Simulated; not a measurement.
# Simulated STM of Rh(111)-(2x1)-Si surface alloy

What would an STM show on Rh(111)-(2x1)-Si surface alloy at several biases?

Program: an electronic-structure code. Level of theory: plane-wave DFT, PBE, built-in PAW, in the first sound run; inputs show where later runs differ. Results are calculated unless marked as measured.

## 1. Set-up

The cell holds 8 atoms: 7 Rh and 1 Si. Its edges and angles: a = 5.374 Å, b = 2.687 Å, c = 23.882 Å, α = 90.0°, β = 90.0°, γ = 60.0°. Vacuum lies along c.

## 2. Relaxing the slab

The structure is relaxed first, because levels and dipoles at a surface follow the positions of the outer atoms.

File input.yaml:

```yaml
crystal:
  lattice:
    - [5.374011537, 0.0, 0.0]
    - [1.3435028843, 2.3270152556, 0.0]
    - [0.0, 0.0, 23.8817930688]
  atoms:
    - { symbol: Rh, position: [0.0, 0.0, 0.3559196739] }
    - { symbol: Rh, position: [0.5, 0.0, 0.3559196739] }
    - { symbol: Rh, position: [0.16666667, 0.33333333, 0.4477859343] }
    - { symbol: Rh, position: [0.66666667, 0.33333333, 0.4477859343] }
    - { symbol: Rh, position: [0.33333333, 0.66666667, 0.5396521948] }
    - { symbol: Rh, position: [0.83333333, 0.66666667, 0.5396521948] }
    - { symbol: Rh, position: [0.0, 0.0, 0.6315184553] }
    - { symbol: Si, position: [0.5, 0.0, 0.6440803261] }
kpoints:
  mp_grid: { grid: [6, 12, 1] }
hamiltonian:
  xc: pbe
scf:
  occupations: { method: fermi_dirac, width: 0.1 }
  convergence: { dr2_threshold: 1.0e-08 }
efield:
  axis: 3
  dipole_correction: true
  ramp_position: 0.97
  ramp_width: 0.06
relax:
  f_tol: 0.015
  max_steps: 90
  constraints: [{ sites: [0, 1, 2, 3] }]
output:
  write_potential: true
  write_density: true
  volumetric_format: npy
```

The run is started by

```
> dft run input.yaml --threads 2 --pin off --max-ram 3072MiB --backend cpu --events-out ev --progress --plain --runs-dir out
```

Numbers of over 12 decimals in the logs are rounded to 6 here.

The log of the run:

```text
Engine: dft, aarch64-unknown-linux-gnu
Pseudopotentials: kind: paw
Pseudopotential: Rh, paw, valence charge 17, recommended cutoff 420 eV (normal), Rh.paw
Pseudopotential: Si, paw, valence charge 4, recommended cutoff 420 eV (normal), Si.paw
Functional definition: PBE
  parameter kappa = 0.804
  parameter beta = 0.066725
  exchange = pbe_x(kappa = kappa, mu = beta*pi^2/3)
  correlation = pbe_c(beta = beta)
Crystal: 8 atoms, lattice volume = 298.652 Å³
Basis set: ecut = 420 eV, 5837 PW (Γ), exchange–correlation on 72×36×320 points (8 copies of the dense FFT grid, shifted against one another)
Bands: 74, of which v1, the nominal top of the filled ones, is band 62 counted from 1 (61 counted from 0)
Symmetry: 2 space group operations
Space group: Pm (ITA 6), of the structure as read, at distance tolerance 6.7e-5 Å
k-points: 25 of 72 (time reversal used)
Non-local potential: Rh, projectors of the file, l = 0: 3, l = 1: 2, l = 2: 2, l = 3: 1
Non-local potential: Si, projectors of the file, l = 0: 2, l = 1: 2, l = 2: 2
PAW form: soft (Blöchl's): semilocal exchange-correlation on the pseudo side does not see the compensation charge
PAW one-centre angular grid: Rh, 590 points (default); XC on 64 Gauss nodes
PAW one-centre angular grid: Si, 110 points (default); XC on 64 Gauss nodes
Initial density: superposition of atomic densities (neutral atoms: chi_scale 0, normalization atom), corrected by the library's trained network
Initial wavefunctions: pseudopotential atomic-orbital guess
Functional: x = pbe(κ = 0.804, μ = 0.219515), c = pbe(β = 0.066725)
SCF iter   1: F=—  HF=-45454.269065 eV  |F-HF|=—  |Δ(HF+E_count)|=         —  Δρ=1.43e-2  dr2=9.23e0  ethr=1.77e-3  p=0.069 e·Å  D=4.19e-2 V/Å  ΔV_dip=-1.00 eV  dr2_dipole=4.09e0  V_vac-E_F(+/−)=4.11/5.11 eV  ⟨swp⟩=9.0  Hψ=8970  notcnv=0  defer=8
efield: sawtooth ramp at fractional position 0.9700 (set: `efield.ramp_position`, or a place that a band, a saddle search or an elastic batch's reference lends), width 0.0600; the density the first Hamiltonian is built on has a dipole p = 0.069 e·Å; the dipole correction subtracts the counter field D = 4.19e-2 V/Å, which shifts the + side's vacuum level by -1.00 eV against the − side's; the planar-averaged density in the ramp window peaks in size at 1.4e-5 e/Å³
preconditioner: auto → LDOS  [metal: Δε(μ)=0.012 eV  Ē_g=5.283 eV  σ=0.100 eV  W_gap=0.03  n_scr=52 (ndim 8)  ℏωp=17.6 eV  f_vac=0.567  D(μ)=10.89/eV (n_scr^D=70)  β→1.0]
SCF iter   2: F=—  HF=-45454.164444 eV  |F-HF|=—  |Δ(HF+E_count)|=   1.05e-1  Δρ=3.67e-3  dr2=8.10e-2  ethr=1.77e-3  p=0.029 e·Å  D=1.74e-2 V/Å  ΔV_dip=-0.41 eV  dr2_dipole=1.79e-2  V_vac-E_F(+/−)=4.73/5.14 eV  ⟨swp⟩=1.9  Hψ=2218  notcnv=0  defer=16
SCF iter   3: F=—  HF=-45454.167113 eV  |F-HF|=—  |Δ(HF+E_count)|=   2.67e-3  Δρ=2.01e-3  dr2=2.00e-2  ethr=6.59e-5  p=0.030 e·Å  D=1.82e-2 V/Å  ΔV_dip=-0.43 eV  dr2_dipole=1.84e-3  V_vac-E_F(+/−)=4.70/5.13 eV  ⟨swp⟩=2.3  Hψ=2988  notcnv=0  defer=18
SCF iter   4: F=—  HF=-45454.163117 eV  |F-HF|=—  |Δ(HF+E_count)|=   4.00e-3  Δρ=4.80e-4  dr2=1.94e-3  ethr=1.63e-5  p=0.028 e·Å  D=1.67e-2 V/Å  ΔV_dip=-0.40 eV  dr2_dipole=1.41e-4  V_vac-E_F(+/−)=4.73/5.13 eV  ⟨swp⟩=2.3  Hψ=3024  notcnv=0  defer=19
SCF iter   5: F=—  HF=-45454.163078 eV  |F-HF|=—  |Δ(HF+E_count)|=   3.93e-5  Δρ=2.34e-4  dr2=3.17e-4  ethr=1.58e-6  p=0.027 e·Å  D=1.62e-2 V/Å  ΔV_dip=-0.39 eV  dr2_dipole=1.18e-7  V_vac-E_F(+/−)=4.74/5.13 eV  ⟨swp⟩=2.9  Hψ=3043  notcnv=0  defer=19
SCF iter   6: F=—  HF=-45454.163134 eV  |F-HF|=—  |Δ(HF+E_count)|=   5.64e-5  Δρ=1.01e-4  dr2=6.42e-5  ethr=2.58e-7  p=0.026 e·Å  D=1.58e-2 V/Å  ΔV_dip=-0.38 eV  dr2_dipole=7.40e-7  V_vac-E_F(+/−)=4.74/5.12 eV  ⟨swp⟩=1.4  Hψ=2027  notcnv=0  defer=19
SCF iter   7: F=—  HF=-45454.163143 eV  |F-HF|=—  |Δ(HF+E_count)|=   8.88e-6  Δρ=3.46e-5  dr2=5.68e-6  ethr=5.22e-8  p=0.026 e·Å  D=1.56e-2 V/Å  ΔV_dip=-0.37 eV  dr2_dipole=2.68e-8  V_vac-E_F(+/−)=4.75/5.12 eV  ⟨swp⟩=1.9  Hψ=2190  notcnv=0  defer=19
SCF iter   8: F=—  HF=-45454.163510 eV  |F-HF|=—  |Δ(HF+E_count)|=   3.67e-4  Δρ=9.51e-6  dr2=5.53e-7  ethr=4.61e-9  p=0.026 e·Å  D=1.55e-2 V/Å  ΔV_dip=-0.37 eV  dr2_dipole=7.41e-8  V_vac-E_F(+/−)=4.75/5.12 eV  ⟨swp⟩=2.0  Hψ=2660  notcnv=0  defer=17
SCF iter   9: F=—  HF=-45454.163511 eV  |F-HF|=—  |Δ(HF+E_count)|=   6.59e-7  Δρ=2.55e-6  dr2=5.50e-8  ethr=4.49e-10  p=0.026 e·Å  D=1.55e-2 V/Å  ΔV_dip=-0.37 eV  dr2_dipole=1.18e-10  V_vac-E_F(+/−)=4.75/5.12 eV  ⟨swp⟩=2.1  Hψ=2753  notcnv=0  defer=17
SCF iter  10: F=-45454.163511 eV  HF=-45454.163511 eV  |F-HF|=1.71e-8  |Δ(HF+E_count)|=   7.84e-8  Δρ=8.77e-7  dr2=2.67e-9  ethr=8.13e-12  p=0.026 e·Å  D=1.55e-2 V/Å  ΔV_dip=-0.37 eV  dr2_dipole=4.16e-12  V_vac-E_F(+/−)=4.75/5.12 eV  ⟨swp⟩=10.2  Hψ=13928  notcnv=0
SCF 1 converged in 10 iterations: F = -45454.163511 eV  dr2 = 2.67e-9
  greatest PAW one-centre occupation: 1.000 electrons in one spin orbital (limit 2), on the Rh atom at site 3 (counted from 0), in its partial waves of l = 0
relax step   1: F+E_penalty+E_count = -45454.16351073 eV  Δ(F+E_penalty+E_count) = +0.000e0 eV  max|allowed force component| = 1.500e0 eV/Å  Δτ_max = 0.0000 Å  (10 SCF iters, accepted)
Initial density: handed on by an earlier stage of this run
Initial wavefunctions: those handed on with the density
iter 1 solved again at ethr=3.34e-4 eV; its pass at ethr=3.10e-3 eV (dr2=4.11e-1 eV) is discarded
SCF iter   1: F=—  HF=-45454.495941 eV  |F-HF|=—  |Δ(HF+E_count)|=         —  Δρ=6.09e-3  dr2=5.47e-1  ethr=3.34e-4  p=0.026 e·Å  D=1.55e-2 V/Å  ΔV_dip=-0.37 eV  dr2_dipole=1.79e-1  V_vac-E_F(+/−)=4.77/5.14 eV  ⟨swp⟩=2.0  Hψ=6532  notcnv=0  defer=17
efield: sawtooth ramp at fractional position 0.9700 (set: `efield.ramp_position`, or a place that a band, a saddle search or an elastic batch's reference lends), width 0.0600; the density the first Hamiltonian is built on has a dipole p = 0.026 e·Å; the dipole correction subtracts the counter field D = 1.55e-2 V/Å, which shifts the + side's vacuum level by -0.37 eV against the − side's; the planar-averaged density in the ramp window peaks in size at 4.8e-6 e/Å³
eigensolver tolerance schedule calibrated: the retry pair's looser diagonalisation under-reported the residual by θ = 0.25 (0.26/decade); ethr = c·dr2/N_el runs at the constant in force after the calibration composes with the one it found (an armed cap, an earlier calibration), c = 1.5e-2
preconditioner: auto → LDOS  [metal: Δε(μ)=0.001 eV  Ē_g=5.363 eV  σ=0.100 eV  W_gap=0.00  n_scr=52 (ndim 8)  ℏωp=17.6 eV  f_vac=0.571  D(μ)=11.04/eV (n_scr^D=70)  β→1.0]
[...]
SCF iter   7: F=—  HF=-45454.605906 eV  |F-HF|=—  |Δ(HF+E_count)|=   6.54e-6  Δρ=1.44e-5  dr2=1.20e-6  ethr=1.38e-8  p=0.020 e·Å  D=1.18e-2 V/Å  ΔV_dip=-0.28 eV  dr2_dipole=3.19e-8  V_vac-E_F(+/−)=4.86/5.14 eV  ⟨swp⟩=2.0  Hψ=2639  notcnv=0  defer=21
SCF iter   8: F=—  HF=-45454.606257 eV  |F-HF|=—  |Δ(HF+E_count)|=   3.51e-4  Δρ=5.50e-6  dr2=1.67e-7  ethr=9.72e-10  p=0.020 e·Å  D=1.18e-2 V/Å  ΔV_dip=-0.28 eV  dr2_dipole=2.00e-8  V_vac-E_F(+/−)=4.86/5.14 eV  ⟨swp⟩=2.6  Hψ=3121  notcnv=0  defer=22
SCF iter   9: F=—  HF=-45454.606257 eV  |F-HF|=—  |Δ(HF+E_count)|=   2.17e-7  Δρ=2.14e-6  dr2=3.41e-8  ethr=1.36e-10  p=0.020 e·Å  D=1.18e-2 V/Å  ΔV_dip=-0.28 eV  dr2_dipole=2.43e-9  V_vac-E_F(+/−)=4.86/5.14 eV  ⟨swp⟩=2.0  Hψ=2644  notcnv=0  defer=22
SCF iter  10: F=-45454.606257 eV  HF=-45454.606257 eV  |F-HF|=1.79e-8  |Δ(HF+E_count)|=   3.37e-8  Δρ=6.40e-7  dr2=2.93e-9  ethr=8.13e-12  p=0.020 e·Å  D=1.18e-2 V/Å  ΔV_dip=-0.28 eV  dr2_dipole=1.04e-10  V_vac-E_F(+/−)=4.86/5.14 eV  ⟨swp⟩=10.0  Hψ=13104  notcnv=0
SCF 3 converged in 10 iterations: F = -45454.606257 eV  dr2 = 2.93e-9
relax step   3: F+E_penalty+E_count = -45454.60625732 eV  Δ(F+E_penalty+E_count) = -1.276e-1 eV  max|allowed force component| = 4.131e-1 eV/Å  Δτ_max = 0.2000 Å  (10 SCF iters, accepted)
[...]
relax step   4: F+E_penalty+E_count = -45454.63162190 eV  Δ(F+E_penalty+E_count) = -2.536e-2 eV  max|allowed force component| = 3.723e-2 eV/Å  Δτ_max = 0.0510 Å  (9 SCF iters, accepted)
[...]
relax step   5: F+E_penalty+E_count = -45454.63177478 eV  Δ(F+E_penalty+E_count) = -1.529e-4 eV  max|allowed force component| = 1.690e-2 eV/Å  Δτ_max = 0.0098 Å  (7 SCF iters, accepted)
SCF iter   1: F=—  HF=-45454.631518 eV  |F-HF|=—  |Δ(HF+E_count)|=         —  Δρ=3.67e-4  dr2=1.90e-4  ethr=2.47e-6  p=0.020 e·Å  D=1.22e-2 V/Å  ΔV_dip=-0.29 eV  dr2_dipole=5.13e-6  V_vac-E_F(+/−)=4.86/5.15 eV  ⟨swp⟩=2.1  Hψ=3470  notcnv=0  defer=23
efield: sawtooth ramp at fractional position 0.9700 (set: `efield.ramp_position`, or a place that a band, a saddle search or an elastic batch's reference lends), width 0.0600; the density the first Hamiltonian is built on has a dipole p = 0.020 e·Å; the dipole correction subtracts the counter field D = 1.22e-2 V/Å, which shifts the + side's vacuum level by -0.29 eV against the − side's; the planar-averaged density in the ramp window peaks in size at 3.6e-6 e/Å³
preconditioner: auto → LDOS  [metal: Δε(μ)=0.009 eV  Ē_g=5.472 eV  σ=0.100 eV  W_gap=0.02  n_scr=52 (ndim 8)  ℏωp=17.6 eV  f_vac=0.576  D(μ)=10.93/eV (n_scr^D=70)  β→1.0]
SCF iter   2: F=—  HF=-45454.631500 eV  |F-HF|=—  |Δ(HF+E_count)|=   1.77e-5  Δρ=1.63e-4  dr2=1.26e-4  ethr=1.54e-7  p=0.020 e·Å  D=1.23e-2 V/Å  ΔV_dip=-0.29 eV  dr2_dipole=2.50e-7  V_vac-E_F(+/−)=4.86/5.15 eV  ⟨swp⟩=3.0  Hψ=4193  notcnv=0  defer=23
SCF iter   3: F=—  HF=-45454.631459 eV  |F-HF|=—  |Δ(HF+E_count)|=   4.10e-5  Δρ=5.15e-5  dr2=1.09e-5  ethr=1.03e-7  p=0.020 e·Å  D=1.22e-2 V/Å  ΔV_dip=-0.29 eV  dr2_dipole=1.14e-7  V_vac-E_F(+/−)=4.86/5.15 eV  ⟨swp⟩=2.1  Hψ=2708  notcnv=0  defer=23
SCF iter   4: F=—  HF=-45454.631860 eV  |F-HF|=—  |Δ(HF+E_count)|=   4.00e-4  Δρ=1.08e-5  dr2=3.35e-7  ethr=8.89e-9  p=0.020 e·Å  D=1.23e-2 V/Å  ΔV_dip=-0.29 eV  dr2_dipole=6.61e-9  V_vac-E_F(+/−)=4.86/5.15 eV  ⟨swp⟩=3.0  Hψ=3211  notcnv=0  defer=23
SCF iter   5: F=—  HF=-45454.631860 eV  |F-HF|=—  |Δ(HF+E_count)|=   2.37e-7  Δρ=4.57e-6  dr2=1.16e-7  ethr=2.73e-10  p=0.020 e·Å  D=1.22e-2 V/Å  ΔV_dip=-0.29 eV  dr2_dipole=1.06e-9  V_vac-E_F(+/−)=4.86/5.15 eV  ⟨swp⟩=2.9  Hψ=3534  notcnv=0  defer=23
SCF iter   6: F=-45454.631860 eV  HF=-45454.631860 eV  |F-HF|=3.80e-8  |Δ(HF+E_count)|=   1.61e-8  Δρ=1.50e-6  dr2=7.49e-9  ethr=8.13e-12  p=0.020 e·Å  D=1.22e-2 V/Å  ΔV_dip=-0.29 eV  dr2_dipole=1.92e-10  V_vac-E_F(+/−)=4.86/5.15 eV  ⟨swp⟩=9.0  Hψ=14806  notcnv=0
SCF 6 converged in 6 iterations: F = -45454.631860 eV  dr2 = 7.49e-9
relax step   6: F+E_penalty+E_count = -45454.63185994 eV  Δ(F+E_penalty+E_count) = -8.515e-5 eV  max|allowed force component| = 4.859e-3 eV/Å  Δτ_max = 0.0062 Å  (6 SCF iters, accepted)
NSCF: frozen V_eff on 25 k-points
the band table was solved once a step of the walk had ended and its energy, with any forces and stress, was formed, with the checks that follow a solve (9541 applications of the Hamiltonian). They found nothing against the state; the energy, forces and stress were not computed again (output.eigenvalues in the input reference)
WARN: The output density's exchange-correlation potential varies sharply where the density is thin. Do not read a vacuum level from v_tot or v_xc, or from such a field of the output density. On a cell that repeats whose density bears no net charge and no dipole along the vacuum's axis use v_es (v_loc + v_h of the components); under efield.dipole_correction with no amplitude use v_es + v_field, which holds any externa [...]
SCF converged after 6 iterations
Free energy (F): -45454.631860 eV
Harris-Foulkes:  -45454.631860 eV  (|F-HF|=3.80e-8)
Internal energy: -45454.264935 eV  (E = F + TS)
E sigma→0 (E₀):  -45454.448397 eV
Entropy (-TS):   -0.366925 eV (-45.866 meV/atom)
Fermi energy:    4.567966 eV
Dipole field:    D = 0.012264 V/Å  (p = 0.020241 e·Å, saw-weighted, corrected)
Work function:   Φ+ = 4.8616 eV   Φ− = 5.1544 eV
Levels:          The Fermi level and band energies are counted from a zero that moves with the ramp; work functions are not
--- Per-component energies (eV) ---
  E_band       = -2687.596943
  E_kinetic    = 4050.955813
  E_local      = -200565.749400  (includes V_loc(G=0)·N_el)
  E_nonlocal   = 2511.897252
  E_hartree    = 97604.890425
  E_xc         = -1604.781765
  E_vxc        = -1991.557197  (∫ρ·V_xc dr)
  E_paw        = -25623.138495  (= ΣΔE_a)
  E_vpaw       = -1903.646222  (= ΣTr[D̂ρ^β])
  E_aug_tail   = 0.006023  (compensation charges beyond the density's cutoff)
  E_efield     = 0.000124  (sawtooth field / dipole correction)
  E_vefield    = 0.728982  (∫n·V_field dr)
  E_ewald      = 78171.655088
  E_smearing   = -0.366925  (= −TS)
  E_closure    = -0.000000  (closes the sum)
  Σ components = -45454.631860   (vs F -45454.631860, Δ=0.00e0)
--- Forces (eV/Å), atoms counted from 1 ---
  atom   1  Rh     0.00351321    -0.00202835     0.08935742
  atom   2  Rh    -0.01518789     0.00876873     0.17414383
  atom   3  Rh     0.07526857    -0.04345633    -0.41716945
  atom   4  Rh    -0.06329104     0.03654110     0.15388660
  atom   5  Rh    -0.00228227     0.00131767    -0.00307883
  atom   6  Rh    -0.00373855     0.00215845     0.00201028
  atom   7  Rh     0.00485861    -0.00280512     0.00065801
  atom   8  Si     0.00083786    -0.00048374     0.00020457
  max |Σ_I F_I| component: 2.15e-5 eV/Å
--- Band table (eV; the first three rows and the last of 25) ---
  k-point 0: bands = [... 58 lower, 4.1706, 4.2305, 4.3853, 4.7991, 4.8806, 5.0069, 5.0976, 5.2066, ... 8 higher]
  k-point 1: bands = [... 58 lower, 4.0139, 4.2172, 4.2779, 4.4531, 4.5872, 4.8830, 4.9217, 4.9872, ... 8 higher]
  k-point 2: bands = [... 58 lower, 3.6353, 3.9266, 4.0805, 4.2009, 4.3820, 4.6268, 4.9229, 5.1586, ... 8 higher]
  k-point 24: bands = [... 58 lower, 4.2169, 4.6036, 4.9595, 4.9926, 5.2255, 5.3158, 6.2473, 7.4378, ... 8 higher]
--- Relaxed structure (6 steps of the walk, 6 accepted, 0 SCFs on fresh bases) ---
  F+E_penalty+E_count = -45454.63185994 eV   max|allowed force component| = 4.859e-3 eV/Å
  atoms:
    - { symbol: Rh, position: [0.0, 0.0, 0.3559196739] }
    - { symbol: Rh, position: [0.500000, 0, 0.3559196739] }
    - { symbol: Rh, position: [0.166667, 0.333333, 0.4477859343] }
    - { symbol: Rh, position: [0.66666667, 0.333333, 0.4477859343] }
    - { symbol: Rh, position: [0.335737, 0.664263, 0.542112] }
    - { symbol: Rh, position: [0.834960, 0.665040, 0.540723] }
    - { symbol: Rh, position: [0.00519539, -0.00519539, 0.633811] }
    - { symbol: Si, position: [0.497028, 0.00297248, 0.625716] }
```

Wall time 2.2 min (2 threads of Arm Neoverse V2, shared host); peak memory 0.76 GiB; 4.4 min of CPU time.

Relaxation path:

```
step  energy less that of the first step (eV)  largest force component (eV/Å)
   1                                   0.0000                          1.5004
   2                                  -0.3152                          1.0623
   3                                  -0.4427                          0.4131
   4                                  -0.4681                          0.0372
   5                                  -0.4683                          0.0169
   6                                  -0.4683                          0.0049
```

The run keeps the 2 symmetry operations that it works with, so distortions that break them were not tested.

The atoms that moved most (Å):

```
atom      dx      dy      dz  length
 Si8  -0.012   0.007  -0.439   0.439
 Rh7   0.021  -0.012   0.055   0.060
 Rh5   0.010  -0.006   0.059   0.060
 Rh6   0.007  -0.004   0.026   0.027
```

The relaxed structure:

```cif
data_structure
_symmetry_space_group_name_H-M 'P 1'
_symmetry_Int_Tables_number 1
_cell_length_a 5.3740
_cell_length_b 2.6870
_cell_length_c 23.8818
_cell_angle_alpha 90.000
_cell_angle_beta 90.000
_cell_angle_gamma 60.000
_cell_volume 298.65
loop_
_atom_site_label
_atom_site_type_symbol
_atom_site_fract_x
_atom_site_fract_y
_atom_site_fract_z
_atom_site_occupancy
Rh1 Rh 0.00000 0.00000 0.35592 1
Rh2 Rh 0.50000 0.00000 0.35592 1
Rh3 Rh 0.16667 0.33333 0.44779 1
Rh4 Rh 0.66667 0.33333 0.44779 1
Rh5 Rh 0.33574 0.66426 0.54211 1
Rh6 Rh 0.83496 0.66504 0.54072 1
Rh7 Rh 0.00520 0.99480 0.63381 1
Si8 Si 0.49703 0.00297 0.62572 1
```

This step gave:

```yaml
energy_at_zero_smearing: -45454.4484 eV
work_function_upper_face: 4.862 eV
work_function_lower_face: 5.154 eV
dipole_along_the_normal: 0.02024 e·Å
step_between_the_vacuum_levels: -0.2929 eV
```

The relaxation took 6 steps and lowered the energy by 0.47 eV; the largest force on the free atoms ends at 0.0049 eV/Å.

The work function of the upper face is 4.86 eV.

(Part 1 of 3 ends here.)

[Logs are printed without paths, hosts, clocks, repeated set-up lines and the standing remarks that a program may print on its own settings, such as how far it seeks lower states.]

[Hosts, paths, dates, database ids (printed as entryN), source tags and the programs' standing remarks are cut or masked in the printed files.]
